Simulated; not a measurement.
# The 1T-BiTeI monolayer between two gates

Wanted: Fermi level and gate voltage of the 1T-BiTeI monolayer as it is charged.

Main program and level: unnamed code; plane-wave DFT, PBE-D3(BJ), built-in PAW, in the first sound run; inputs show where later runs differ.

## (1) The structure

The cell holds 3 atoms: 1 I, 1 Bi and 1 Te. Its edges and angles: a = 4.377 Å, b = 4.377 Å, c = 21.226 Å, α = 90.0°, β = 90.0°, γ = 120.0°. Vacuum lies along c.

## (2) Relaxation

The starting cell is a guess, so the in-plane lattice and the atoms are relaxed first, with the slab cut off from its images along the normal. The program lengthens the vector along the normal by itself, so c and the volume that it reports differ from the typed ones.

input.yaml reads:

```yaml
crystal:
  lattice:
    - [4.37725, 0.0, 0.0]
    - [-2.188625, 3.7908096987, 0.0]
    - [0.0, 0.0, 21.2256481386]
  atoms:
    - { symbol: I, position: [0.6666666667, 0.3333333333, 0.4240153206] }
    - { symbol: Bi, position: [0.0, 0.0, 0.5034033592] }
    - { symbol: Te, position: [0.3333333333, 0.6666666667, 0.5759846794] }
  periodic: [true, true, false]
kpoints:
  mp_grid: { grid: [12, 12, 1] }
hamiltonian:
  xc: pbe
  dispersion: d3bj
scf:
  occupations: { method: fermi_dirac, width: 0.05 }
  convergence: { dr2_threshold: 1.0e-09 }
relax:
  f_tol: 0.004
  max_steps: 90
  cell: {}
output:
  write_potential: true
  write_density: true
  volumetric_format: npy
```

Run with:

```
dft run input.yaml --threads 8 --pin off --max-ram 12288MiB --backend cpu --events-out ev --progress --plain --runs-dir out
```

Numbers of over 12 decimals in the logs are rounded to 6 here.

Log:

```text
Warning: crystal.periodic: the lattice vector that does not repeat stood 0.000° off the slab's normal, 21.226 Å along it as the deck builds it. The run solves the slab on a vector along the normal, 30.251 Å long, with every atom where it was (on the deck's vector they left 18.00 Å outside them, and the widest stretch free of ions among them is 1.69 Å). A fractional position that the run reports is one of the run's ce [...]
Warning: relax.cell: scf.convergence.dr2_threshold = 1e-9 eV is looser than the 1.71509162445e-10 eV advised for a relaxation that steers and ends on the stress (1e-10 eV for each atom of the cell: 3, times the square of relax.cell.stress_2d_tol = 0.05 N/m over 13.2 Å (the atoms' height at the walk's start and 5 Å past either face), 3.781e-2 GPa, over a crystal's default 0.05). What an SCF threshold leaves in a stress goes as its square root, and in the free energy as the threshold itself, and one threshold admits the most on a small cell: [figures from the program's tests cut] Set scf.convergence.dr2_threshold to 1.71509162445e-10 eV or tighter. [rest of the remark cut]
crystal.periodic: the lattice vector that does not repeat stood 0.000° off the slab's normal, 21.226 Å along it as the deck builds it. The run solves the slab on a vector along the normal, 30.251 Å long, with every atom where it was (on the deck's vector they left 18.00 Å outside them, and the widest stretch free of ions among them is 1.69 Å). A fractional position that the run reports is one of the run's cell, which [...]
Engine: dft, aarch64-unknown-linux-gnu
Pseudopotentials: kind: paw
Pseudopotential: I, paw, valence charge 17, recommended cutoff 420 eV (normal), I.paw
Pseudopotential: Bi, paw, valence charge 15, recommended cutoff 420 eV (normal), Bi.paw
Pseudopotential: Te, paw, valence charge 16, recommended cutoff 420 eV (normal), Te.paw
Functional definition: PBE
  parameter kappa = 0.804
  parameter beta = 0.066725
  exchange = pbe_x(kappa = kappa, mu = beta*pi^2/3)
  correlation = pbe_c(beta = beta)
Crystal: 3 atoms, lattice volume = 501.969 Å³
Basis set: ecut = 420 eV, 9875 PW (Γ), exchange–correlation on 60×60×432 points (8 copies of the dense FFT grid, shifted against one another)
Bands: 29, of which v1, the nominal top of the filled ones, is band 24 counted from 1 (23 counted from 0)
Symmetry: 6 space group operations
Space group: P3m1 (ITA 156), of the structure as read, at distance tolerance 7.9e-5 Å
k-points: 19 of 144 (time reversal used)
Non-local potential: I, projectors of the file, l = 0: 2, l = 1: 2, l = 2: 2, l = 3: 2
Non-local potential: Bi, projectors of the file, l = 0: 2, l = 1: 2, l = 2: 2, l = 3: 2
Non-local potential: Te, projectors of the file, l = 0: 2, l = 1: 2, l = 2: 2, l = 3: 2
PAW form: soft (Blöchl's): semilocal exchange-correlation on the pseudo side does not see the compensation charge
PAW one-centre angular grid: I, 590 points (default); XC on 64 Gauss nodes
PAW one-centre angular grid: Bi, 590 points (default); XC on 64 Gauss nodes
PAW one-centre angular grid: Te, 590 points (default); XC on 64 Gauss nodes
Initial density: superposition of atomic densities (neutral atoms: chi_scale 0, normalization atom), corrected by the library's trained network
Initial wavefunctions: pseudopotential atomic-orbital guess
Functional: x = pbe(κ = 0.804, μ = 0.219515), c = pbe(β = 0.066725)
SCF iter   1: F=—  HF=-26890.907397 eV  |F-HF|=—  |Δ(HF+E_count)|=         —  Δρ=1.34e-3  dr2=2.20e-1  ethr=1.77e-3  ⟨swp⟩=16.5  Hψ=4138  notcnv=0
preconditioner: auto → Resta (q_TF=auto, 1.845 Å⁻¹)  ε∞=1.6  [insulator: Δε(μ)=1.174 eV  Ē_g=9.214 eV  σ=0.050 eV  W_gap=1.00  n_scr=58 (ndim 8)  ℏωp=7.0 eV  f_vac=0.764  D(μ)=0.00/eV (n_scr^D=0)  ε∞_Penn≈1.6  vacuum switching on, ρ_ref=6.2e-3 e/Å³]
SCF iter   2: F=—  HF=-26891.001512 eV  |F-HF|=—  |Δ(HF+E_count)|=   9.41e-2  Δρ=3.99e-3  dr2=1.24e0  ethr=4.59e-4  ⟨swp⟩=6.0  Hψ=1409  notcnv=0  defer=15  recentre
SCF iter   3: F=—  HF=-26890.885778 eV  |F-HF|=—  |Δ(HF+E_count)|=   1.16e-1  Δρ=4.55e-4  dr2=5.85e-3  ethr=4.59e-4  ⟨swp⟩=4.7  Hψ=1156  notcnv=0  defer=15
SCF iter   4: F=—  HF=-26890.886377 eV  |F-HF|=—  |Δ(HF+E_count)|=   5.99e-4  Δρ=2.59e-4  dr2=8.81e-4  ethr=1.22e-5  ⟨swp⟩=3.2  Hψ=1179  notcnv=0  defer=15
SCF iter   5: F=—  HF=-26890.886424 eV  |F-HF|=—  |Δ(HF+E_count)|=   4.70e-5  Δρ=1.48e-4  dr2=1.10e-4  ethr=1.84e-6  ⟨swp⟩=2.3  Hψ=747  notcnv=0  defer=15
SCF iter   6: F=—  HF=-26890.886510 eV  |F-HF|=—  |Δ(HF+E_count)|=   8.62e-5  Δρ=4.01e-5  dr2=1.58e-5  ethr=2.29e-7  ⟨swp⟩=3.1  Hψ=1166  notcnv=0  defer=15
SCF iter   7: F=—  HF=-26890.886521 eV  |F-HF|=—  |Δ(HF+E_count)|=   1.08e-5  Δρ=1.53e-5  dr2=2.85e-6  ethr=3.28e-8  ⟨swp⟩=2.9  Hψ=1066  notcnv=0  defer=15
SCF iter   8: F=—  HF=-26890.886650 eV  |F-HF|=—  |Δ(HF+E_count)|=   1.29e-4  Δρ=6.11e-6  dr2=4.10e-7  ethr=5.93e-9  ⟨swp⟩=2.6  Hψ=923  notcnv=0  defer=15
SCF iter   9: F=—  HF=-26890.886650 eV  |F-HF|=—  |Δ(HF+E_count)|=   1.20e-8  Δρ=1.39e-6  dr2=2.18e-8  ethr=8.54e-10  ⟨swp⟩=2.9  Hψ=973  notcnv=0  defer=15
SCF iter  10: F=-26890.886650 eV  HF=-26890.886650 eV  |F-HF|=1.78e-9  |Δ(HF+E_count)|=   2.59e-9  Δρ=4.85e-7  dr2=8.65e-10  ethr=2.08e-12  ⟨swp⟩=10.7  Hψ=4764  notcnv=0
SCF 1 converged in 10 iterations: F = -26890.886650 eV  dr2 = 8.65e-10
  greatest PAW one-centre occupation: 0.999 electrons in one spin orbital (limit 2), on the I atom at site 0 (counted from 0), in its partial waves of l = 2
relax step   1: F+E_penalty+E_count = -26890.88665000 eV  Δ(F+E_penalty+E_count) = +0.000e0 eV  max|allowed force component| = 1.876e0 eV/Å  Δτ_max = 0.0000 Å  P = +3.654 N/m  Ω = 501.969 Å³  fix = [c, alpha, beta]  reactions: c +0.000 N/m  (10 SCF iters, accepted)
Crystal: 3 atoms, lattice volume = 507.112 Å³
Basis set: ecut = 420 eV, 9959 PW (Γ), exchange–correlation on 60×60×432 points (8 copies of the dense FFT grid, shifted against one another)
Initial density: handed on by an earlier stage of this run
Initial wavefunctions: those handed on with the density
iter 1 solved again at ethr=2.70e-4 eV; its pass at ethr=3.10e-3 eV (dr2=1.30e-1 eV) is discarded
SCF iter   1: F=—  HF=-26891.302554 eV  |F-HF|=—  |Δ(HF+E_count)|=         —  Δρ=2.44e-3  dr2=1.38e-1  ethr=2.70e-4  ⟨swp⟩=2.1  Hψ=4035  notcnv=0
preconditioner: auto → Resta (q_TF=auto, 1.842 Å⁻¹)  ε∞=1.6  [insulator: Δε(μ)=1.390 eV  Ē_g=8.895 eV  σ=0.050 eV  W_gap=1.00  n_scr=58 (ndim 8)  ℏωp=7.0 eV  f_vac=0.752  D(μ)=0.00/eV (n_scr^D=0)  ε∞_Penn≈1.6  vacuum switching on, ρ_ref=5.7e-3 e/Å³]
[...]
SCF iter   3: F=—  HF=-26891.335394 eV  |F-HF|=—  |Δ(HF+E_count)|=   2.44e-2  Δρ=8.24e-4  dr2=9.51e-3  ethr=1.03e-4  ⟨swp⟩=4.1  Hψ=978  notcnv=0  defer=13
SCF iter   4: F=—  HF=-26891.334255 eV  |F-HF|=—  |Δ(HF+E_count)|=   1.14e-3  Δρ=2.95e-4  dr2=2.69e-4  ethr=1.98e-5  ⟨swp⟩=2.1  Hψ=748  notcnv=0  defer=12
SCF iter   5: F=—  HF=-26891.334257 eV  |F-HF|=—  |Δ(HF+E_count)|=   2.09e-6  Δρ=7.34e-5  dr2=1.89e-5  ethr=5.60e-7  ⟨swp⟩=3.6  Hψ=1012  notcnv=0  defer=12
SCF iter   6: F=—  HF=-26891.334270 eV  |F-HF|=—  |Δ(HF+E_count)|=   1.30e-5  Δρ=1.60e-5  dr2=1.75e-6  ethr=3.94e-8  ⟨swp⟩=2.4  Hψ=1044  notcnv=0  defer=12
SCF iter   7: F=—  HF=-26891.334395 eV  |F-HF|=—  |Δ(HF+E_count)|=   1.25e-4  Δρ=6.47e-6  dr2=3.31e-7  ethr=3.65e-9  ⟨swp⟩=3.0  Hψ=1148  notcnv=0  defer=12
SCF iter   8: F=—  HF=-26891.334395 eV  |F-HF|=—  |Δ(HF+E_count)|=   2.63e-8  Δρ=1.88e-6  dr2=1.16e-8  ethr=6.90e-10  ⟨swp⟩=2.9  Hψ=1058  notcnv=0  defer=12
SCF iter   9: F=-26891.334395 eV  HF=-26891.334395 eV  |F-HF|=1.70e-9  |Δ(HF+E_count)|=   1.36e-8  Δρ=3.52e-7  dr2=8.18e-10  ethr=2.08e-12  ⟨swp⟩=10.6  Hψ=4863  notcnv=0
SCF 3 converged in 9 iterations: F = -26891.334395 eV  dr2 = 8.18e-10
relax step   3: F+E_penalty+E_count = -26891.33439462 eV  Δ(F+E_penalty+E_count) = -4.803e-2 eV  max|allowed force component| = 1.202e-1 eV/Å  Δτ_max = 0.1003 Å  P = -0.175 N/m  Ω = 500.870 Å³  energy of the carried Pulay correction = +3.859e-5 eV  fix = [c, alpha, beta]  reactions: c -0.000 N/m  (9 SCF iters, accepted)
[...]
relax step   4: F+E_penalty+E_count = -26891.33779153 eV  Δ(F+E_penalty+E_count) = -3.397e-3 eV  max|allowed force component| = 2.645e-2 eV/Å  Δτ_max = 0.0284 Å  P = -0.155 N/m  Ω = 496.568 Å³  energy of the carried Pulay correction = +1.905e-4 eV  fix = [c, alpha, beta]  reactions: c -0.000 N/m  (9 SCF iters, accepted)
[...]
relax step   5: F+E_penalty+E_count = -26891.33827972 eV  Δ(F+E_penalty+E_count) = -4.882e-4 eV  max|allowed force component| = 1.363e-2 eV/Å  Δτ_max = 0.0055 Å  P = -0.064 N/m  Ω = 494.336 Å³  energy of the carried Pulay correction = +2.697e-4 eV  fix = [c, alpha, beta]  reactions: c -0.000 N/m  (8 SCF iters, accepted)
[...]
relax step   6: F+E_penalty+E_count = -26891.33838515 eV  Δ(F+E_penalty+E_count) = -1.054e-4 eV  max|allowed force component| = 7.582e-3 eV/Å  Δτ_max = 0.0015 Å  P = +0.002 N/m  Ω = 493.317 Å³  energy of the carried Pulay correction = +3.060e-4 eV  fix = [c, alpha, beta]  reactions: c +0.000 N/m  (7 SCF iters, accepted)
[...]
relax step   7: F+E_penalty+E_count = -26891.33839431 eV  Δ(F+E_penalty+E_count) = -9.164e-6 eV  max|allowed force component| = 1.517e-4 eV/Å  Δτ_max = 0.0012 Å  P = -0.000 N/m  Ω = 493.233 Å³  energy of the carried Pulay correction = +3.091e-4 eV  fix = [c, alpha, beta]  reactions: c -0.000 N/m  (6 SCF iters, accepted)
Initial wavefunctions: pseudopotential atomic-orbital guess (no wavefunctions were taken with the density)
iter 1 solved again at ethr=3.29e-6 eV; its pass at ethr=3.10e-3 eV (dr2=1.58e-3 eV) is discarded
SCF iter   1: F=—  HF=-26891.337978 eV  |F-HF|=—  |Δ(HF+E_count)|=         —  Δρ=9.17e-6  dr2=8.82e-8  ethr=3.29e-6  ⟨swp⟩=4.4  Hψ=5539  notcnv=0
eigensolver tolerance schedule: the retry pair's looser diagonalisation over-reported the residual by 17877.37 of it (diagonalisation noise at an unbounded share of the residual, at the tolerance the schedule requests for it); recorded, not acted on — ethr = c·dr2/N_el stays at c = 1.0e-1
preconditioner: auto → Resta (q_TF=auto, 1.850 Å⁻¹)  ε∞=1.7  [insulator: Δε(μ)=1.628 eV  Ē_g=8.759 eV  σ=0.050 eV  W_gap=1.00  n_scr=58 (ndim 8)  ℏωp=7.1 eV  f_vac=0.745  D(μ)=0.00/eV (n_scr^D=0)  ε∞_Penn≈1.7  vacuum switching on, ρ_ref=5.6e-3 e/Å³]
SCF iter   2: F=—  HF=-26891.338102 eV  |F-HF|=—  |Δ(HF+E_count)|=   1.24e-4  Δρ=4.25e-6  dr2=3.18e-8  ethr=1.84e-10  ⟨swp⟩=6.2  Hψ=2141  notcnv=0
SCF iter   3: F=—  HF=-26891.338102 eV  |F-HF|=—  |Δ(HF+E_count)|=   1.95e-8  Δρ=2.00e-6  dr2=1.61e-7  ethr=6.63e-11  ⟨swp⟩=2.5  Hψ=1042  notcnv=0  recentre
SCF iter   4: F=—  HF=-26891.338102 eV  |F-HF|=—  |Δ(HF+E_count)|=   1.50e-8  Δρ=1.92e-6  dr2=2.89e-7  ethr=6.63e-11  ⟨swp⟩=3.0  Hψ=991  notcnv=0
SCF iter   5: F=-26891.338102 eV  HF=-26891.338102 eV  |F-HF|=8.00e-11  |Δ(HF+E_count)|=   2.37e-8  Δρ=4.37e-7  dr2=4.72e-10  ethr=2.08e-12  ⟨swp⟩=16.1  Hψ=5167  notcnv=0
SCF 8 converged in 5 iterations: F = -26891.338102 eV  dr2 = 4.72e-10
relax step   8: F+E_penalty+E_count = -26891.33810209 eV  Δ(F+E_penalty+E_count) = +2.922e-4 eV  max|allowed force component| = 1.494e-4 eV/Å  Δτ_max = 0.0000 Å  P = -0.001 N/m  Ω = 493.233 Å³  fix = [c, alpha, beta]  reactions: c -0.000 N/m  stress off target by 1.18e-3 N/m on what of the cell is left free  SCF on the basis re-selected at this cell (its energy is not comparable with the rows above)  (5 SCF iters)
basis re-selected at this cell: Δ(F+E_penalty+E_count) = +2.922e-4 eV, ΔP = -0.001 N/m vs the last step (what re-selecting the basis moved, of the pressure what is left beyond the Pulay correction that the steps carried, after the strain that the cell walked since its last selection, with what the two solves' SCF thresholds leave and, on support functions, any second-order correction that the steps lacked; it is no m [...]
SCF converged after 5 iterations
Free energy (F): -26891.338102 eV
Harris-Foulkes:  -26891.338102 eV  (|F-HF|=8.00e-11)
Internal energy: -26891.338102 eV  (E = F + TS)
E sigma→0 (E₀):  -26891.338102 eV
Fermi energy:    -4.853848 eV
--- Per-component energies (eV) ---
  E_band       = -1382.774457
  E_kinetic    = 669.552508
  E_local      = -77089.491411  (includes V_loc(G=0)·N_el)
  E_nonlocal   = 160.195943
  E_hartree    = 38167.505176
  E_xc         = -403.592680
  E_vxc        = -376.554292  (∫ρ·V_xc dr)
  E_paw        = -20140.779114  (= ΣΔE_a)
  E_vpaw       = -1081.489417  (= ΣTr[D̂ρ^β])
  E_aug_tail   = -0.000622  (compensation charges beyond the density's cutoff)
  E_ewald      = 31746.097800
  E_disp       = -0.825703  (pairwise vdW)
  E_smearing   = -0.000000  (= −TS)
  E_closure    = 0.000000  (closes the sum)
  Σ components = -26891.338102   (vs F -26891.338102, Δ=0.00e0)
--- Forces (eV/Å), atoms counted from 1 ---
  atom   1  I      0.00000000    -0.00000000    -0.00014966
  atom   2  Bi     0.00000000    -0.00000000     0.00013316
  atom   3  Te     0.00000000     0.00000000     0.00001582
  max |Σ_I F_I| component: 6.74e-7 eV/Å
--- 2D stress c σ (N/m, compression-positive) ---
       -0.001185       0.000000      -0.000000
        0.000000      -0.001185      -0.000000
       -0.000000      -0.000000      -0.000000
  P = ½ c Tr σ = -0.0012 N/m
--- Band table (eV; the first three rows and the last of 19) ---
  k-point 0: bands = [... 20 lower, -6.7462, -6.1954, -6.1021, -6.1021, -4.0998, -3.4442, -3.4442, -0.7121, ... 1 higher]
  k-point 1: bands = [... 20 lower, -6.8757, -6.4765, -6.1099, -5.8474, -3.8362, -3.4064, -3.3337, -0.6060, ... 1 higher]
  k-point 2: bands = [... 20 lower, -7.1644, -6.8598, -6.1636, -5.7733, -3.7127, -3.0787, -2.8837, -0.4148, ... 1 higher]
  k-point 18: bands = [... 20 lower, -8.7760, -6.9957, -6.8615, -6.3242, -2.9236, -2.4391, -2.0554, 1.0905, ... 1 higher]
  the weakly bound empty levels are not read free of the cell's end (no_gap_told)
--- Relaxed structure (7 steps of the walk, 7 accepted, 1 SCFs on fresh bases) ---
  F+E_penalty+E_count = -26891.33810209 eV   max|allowed force component| = 1.494e-4 eV/Å   (the final SCF, on the basis selected at the relaxed cell)
  cell:  # Å, volume = 493.2331 Å³
    - [4.338992, -2.831685857118836e-18, 0]
    - [-2.169496, 3.757677, 0]
    - [0, 0, 30.251296]
  atoms:
    - { symbol: I, position: [0.666667, 0.333333, 0.286569] }
    - { symbol: Bi, position: [0, 0, 0.355493] }
    - { symbol: Te, position: [0.333333, 0.666667, 0.412792] }
```

Run time: 28 s. Hardware: 8 threads of Arm Neoverse V2, shared host; peak memory 1.2 GiB; 3.5 min of CPU time.

Relaxation path:

```csv
step,energy less that of the first step (eV),largest force component (eV/Å),volume (Å³)
1,0.0000,1.8757,501.97
2,-0.3997,0.5813,507.11
3,-0.4477,0.1202,500.87
4,-0.4511,0.0265,496.57
5,-0.4516,0.0136,494.34
6,-0.4517,0.0076,493.32
7,-0.4517,0.0002,493.23
8*,-0.4515,0.0001,493.23
```

Relaxation steps marked * repeat the geometry before them on a plane-wave basis chosen anew for their cell, so energy and pressure can jump there.

The run keeps the 6 symmetry operations that it works with, so distortions that break them were not tested.

```csv
cell as run,before,after,change
a (Å),4.377,4.339,-0.9 %
b (Å),4.377,4.339,-0.9 %
```

The atoms that moved most (Å, along periodic axes as changes of fractional coordinates times the final cell, across vacuum about the mean position):

```csv
atom,dx,dy,dz,length
I1,0.000,0.000,-0.331,0.331
Te3,0.000,0.000,0.262,0.262
Bi2,0.000,0.000,0.069,0.069
```

The relaxed structure:

```
I Bi Te
1.0
     4.33899    0.00000    0.00000
    -2.16950    3.75768    0.00000
     0.00000    0.00000   30.25130
I Bi Te
1 1 1
Direct
  0.66667 0.33333 0.28657
  0.00000 0.00000 0.35549
  0.33333 0.66667 0.41279
```

The lattice constant a goes from 4.377 to 4.339 Å.

(Part 1 of 4 ends here.)

[Logs are printed without paths, hosts, clocks, repeated set-up lines and the standing remarks that a program may print on its own settings, such as how far it seeks lower states.]

[Hosts, paths, dates, database ids (printed as entryN), source tags and the programs' standing remarks are cut or masked in the printed files.]

[Maps of the electrostatic potential energy from the program leave out the sawtooth potential of an applied field or a dipole correction, so their vacuum need not be flat; planar profiles and work functions include it.]
